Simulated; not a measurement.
# 1T-HfS2 monolayer in a perpendicular field, part 2 of 2

Aim: how the 1T-HfS2 monolayer screens a field along its normal, and what the field does to its bands. A positive field points along +c.

Plane-wave DFT, RPBE-D3(BJ), built-in PAW (the session's first sound run).

So far. Step 11 (Relaxing in the field, field -0.1 V/Å): The dipole is -0.0284 e·Å, and the gap on the mesh 0.716 eV. Step 12 (Response, atoms relaxed): The induced dipole is that of a conductor 4.96 Å thick.

## Step 13: With spin-orbit coupling, k-mesh 12×12×1

This step: plane-wave DFT, PBE, fully relativistic PAW with spin-orbit coupling.

Heavy atoms split their bands by spin-orbit coupling, so this run uses fully relativistic files and two-component states.

File input.yaml:

```yaml
crystal:
  lattice:
    - [3.4562761031, 0.0, 0.0]
    - [-1.7281380515, 2.9932229078, 0.0]
    - [0.0, 0.0, 20.9858395606]
  atoms:
    - { symbol: S, position: [0.6666666667, 0.3333333333, 0.4288606121] }
    - { symbol: Hf, position: [0.0, 0.0, 0.5] }
    - { symbol: S, position: [0.3333333333, 0.6666666667, 0.5711393879] }
kpoints:
  mp_grid: { grid: [12, 12, 1] }
  band_path:
    path: [[0, 0, 0], [0.5, 0, 0], [0.33333333, 0.33333333, 0], [0, 0, 0]]
    npoints: 16
hamiltonian:
  xc: pbe
  pseudopotentials: { kind: paw_fr }
magnetization:
  noncollinear: true
  spin_orbit: true
scf:
  occupations: { method: fermi_dirac, width: 0.02585 }
  convergence: { dr2_threshold: 1.0e-09 }
efield:
  axis: 3
  dipole_correction: true
  ramp_position: 0.97
  ramp_width: 0.06
  amplitude: 0
output:
  write_potential: true
  write_density: true
  volumetric_format: npy
```

Command:

```
$ dft run input.yaml --threads 2 --pin off --max-ram 3072MiB --backend cpu --events-out ev --progress --plain --runs-dir out
```

Elapsed: 2.8 min, on 2 threads of Arm Neoverse N1, shared host; peak memory 1 GiB; 4.7 min of CPU time.

This step gave:

```yaml
dipole_along_the_normal: -1.19e-6 e·Å
gap_along_the_path: 0.5980 eV
smallest_direct_gap_along_the_path: 1.738 eV
ionisation_energy_upper_face: 5.865 eV
electron_affinity_upper_face: 5.267 eV
gap_the_smaller_of_path_and_mesh: 0.5980 eV
```

The electronic bands at the labelled points (eV, zero at the Fermi level of the run, which the smearing sets inside the gap):

```
  point  band 35  band 36  band 37  band 38  band 39  band 40  band 41  band 42
      Γ    -0.41    -0.41    -0.28    -0.28     1.56     1.56     1.60     1.60
halfway    -1.44    -1.44    -1.28    -1.28     0.90     0.90     2.98     2.98
      M    -2.10    -2.10    -1.42    -1.42     0.32     0.32     4.15     4.15
halfway    -2.69    -2.69    -2.12    -2.12     1.38     1.38     3.72     3.72
      K    -2.71    -2.71    -2.56    -2.56     2.66     2.66     3.01     3.01
halfway    -2.29    -2.29    -1.33    -1.33     1.78     1.78     2.03     2.03
      Γ    -0.41    -0.41    -0.28    -0.28     1.56     1.56     1.60     1.60
```

The gap is 0.60 eV, with the valence edge 5.86 eV and the conduction edge 5.27 eV under the upper vacuum level.

## Step 14: With spin-orbit coupling, k-mesh 12×12×1, field 0.2 V/Å

The same in a field along the normal.

Changes to input.yaml since step 13:

```diff
@@ -11,5 +11,3 @@
   mp_grid: { grid: [12, 12, 1] }
-  band_path:
-    path: [[0, 0, 0], [0.5, 0, 0], [0.33333333, 0.33333333, 0], [0, 0, 0]]
-    npoints: 16
+  band_path: { path: [[0, 0, 0], [0.12, 0, 0]], npoints: 24 }
 hamiltonian:
@@ -28,3 +26,3 @@
   ramp_width: 0.06
-  amplitude: 0
+  amplitude: 0.2
 output:
```

Wall time 2.2 min (2 threads); peak memory 1 GiB; 3.7 min of CPU time.

This step gave:

```
dipole along the normal            : 0.05551 e·Å
gap along the path                 : 1.768 eV
smallest direct gap along the path : 1.841 eV
gap, the smaller of path and mesh  : 0.5981 eV
```

The dipole is 0.0555 e·Å, and the gap 0.598 eV.

## Step 15: A changed input: scf.algorithm = "density_mixing" and accuracy = "medium"

This step: plane-wave DFT, RPBE-D3(BJ), built-in PAW.

A run with a changed input: it repeats the earlier run at 0.03 V/Å with scf.algorithm to density_mixing and accuracy to medium.

input.yaml, the sections that differ from step 14:

```yaml
kpoints:
  mp_grid: { grid: [18, 18, 1] }
  band_path:
    path: [[0, 0, 0], [0.5, 0, 0], [0.33333333, 0.33333333, 0], [0, 0, 0]]
    npoints: 16
hamiltonian:
  xc: rpbe
  dispersion: d3bj
scf:
  occupations: { method: fermi_dirac, width: 0.02585 }
  convergence: { dr2_threshold: 1.0e-10 }
  algorithm: density_mixing
efield:
  axis: 3
  dipole_correction: true
  ramp_position: 0.97
  ramp_width: 0.06
  amplitude: 0.03
accuracy: medium
# crystal, output: as in step 14
# magnetization: removed
```

Wall time 38 s (2 threads); peak memory 0.49 GiB; 66 s of CPU time.

Numbers from this step:

* dipole along the normal: 0.008312 e·Å
* gap along the path: 0.7161 eV
* smallest direct gap along the path: 1.811 eV
* gap, the smaller of path and mesh: 0.7161 eV

Electronic bands along the path, in eV, zero at the Fermi level of the run, which the smearing sets inside the gap:

| point | band 16 | band 17 | band 18 | band 19 | band 20 | band 21 | band 22 | band 23 |
| --- | --- | --- | --- | --- | --- | --- | --- | --- |
| Γ | -3.08 | -1.80 | -0.35 | -0.35 | 1.66 | 1.66 | 2.03 | 4.83 |
| halfway | -3.22 | -2.87 | -1.35 | -1.34 | 0.96 | 3.12 | 3.12 | 4.75 |
| M | -3.30 | -3.06 | -2.06 | -1.44 | 0.37 | 4.27 | 4.61 | 5.65 |
| halfway | -3.21 | -3.00 | -2.68 | -2.12 | 1.43 | 3.84 | 4.01 | 5.28 |
| K | -4.32 | -2.73 | -2.72 | -2.58 | 2.75 | 3.16 | 3.16 | 5.78 |
| halfway | -3.60 | -2.64 | -2.28 | -1.33 | 1.85 | 2.06 | 3.95 | 4.69 |
| Γ | -3.08 | -1.80 | -0.35 | -0.35 | 1.66 | 1.66 | 2.03 | 4.83 |

```csv
quantity,this run,earlier run,difference
dipole along the normal (e·Å),0.008312,0.008312,0
gap along the path (eV),0.7161,0.7161,0
smallest direct gap along the path (eV),1.811,1.811,0
```

Nothing in the table moves by 0.01 in its unit (for the dipole 0.5 % and 5e-5 e·Å).

## Step 16: A changed input: scf.mixing.preconditioner = "ldos"

Another changed input: it repeats the earlier run at 0.03 V/Å with scf.mixing.preconditioner to ldos.

Changes to input.yaml since step 15:

```diff
@@ -20,3 +20,3 @@
   convergence: { dr2_threshold: 1.0e-10 }
-  algorithm: density_mixing
+  mixing: { preconditioner: ldos }
 efield:
@@ -31,2 +31 @@
   volumetric_format: npy
-accuracy: medium
```

Wall time 39 s (2 threads); peak memory 0.49 GiB.

Numbers from this step:

```
dipole along the normal : 0.008311 e·Å
```

The electronic bands at the labelled points (eV, zero at the Fermi level of the run, which the smearing sets inside the gap):

(Unchanged from step 15.)

```csv
quantity,this run,earlier run,difference
dipole along the normal (e·Å),0.008311,0.008312,-1.4e-6
gap along the path (eV),0.7161,0.7161,-1.0e-6
smallest direct gap along the path (eV),1.811,1.811,-1.0e-6
```

Nothing in the table moves by 0.01 in its unit (for the dipole 0.5 % and 5e-5 e·Å).

## Step 17: Results

| Quantity | Value |
| --- | --- |
| gap without field | 0.716 eV |
| ionisation energy, upper face | 5.87 eV |
| electron affinity, upper face | 5.16 eV |
| equivalent conductor thickness, atoms held | 4.85 Å |
| equivalent conductor thickness, atoms relaxed | 4.96 Å |

What this shows: The induced dipole equals that of a perfect conductor 4.85 Å thick, while the outer atoms lie 2.99 Å apart; an out-of-plane ε follows only once a thickness t is chosen, by 1 − 1/ε = 4.85 Å / t. The gap stays within 0.01 eV of 0.72 eV over the fields run, up to 0.25 V/Å in size. Letting the atoms follow the field adds 0.12 Å to the equivalent conductor thickness: the ionic part of the response. Semilocal functionals give gaps that are too small, and excitons are not included. The field series itself is without spin-orbit coupling. RPBE with D3(BJ) overbinds, and the relaxed cell is some per cent too small. With this functional, D3(BJ) tends to leave the relaxed cell short of measured lattice constants, by some per cent.

[Logs are printed without paths, hosts, clocks, repeated set-up lines and the standing remarks that a program may print on its own settings, such as how far it seeks lower states.]

[Hosts, paths, dates, database ids (printed as entryN), source tags and the programs' standing remarks are cut or masked in the printed files.]

[Maps of the electrostatic potential energy from the program leave out the sawtooth potential of an applied field or a dipole correction, so their vacuum need not be flat; planar profiles and work functions include it.]
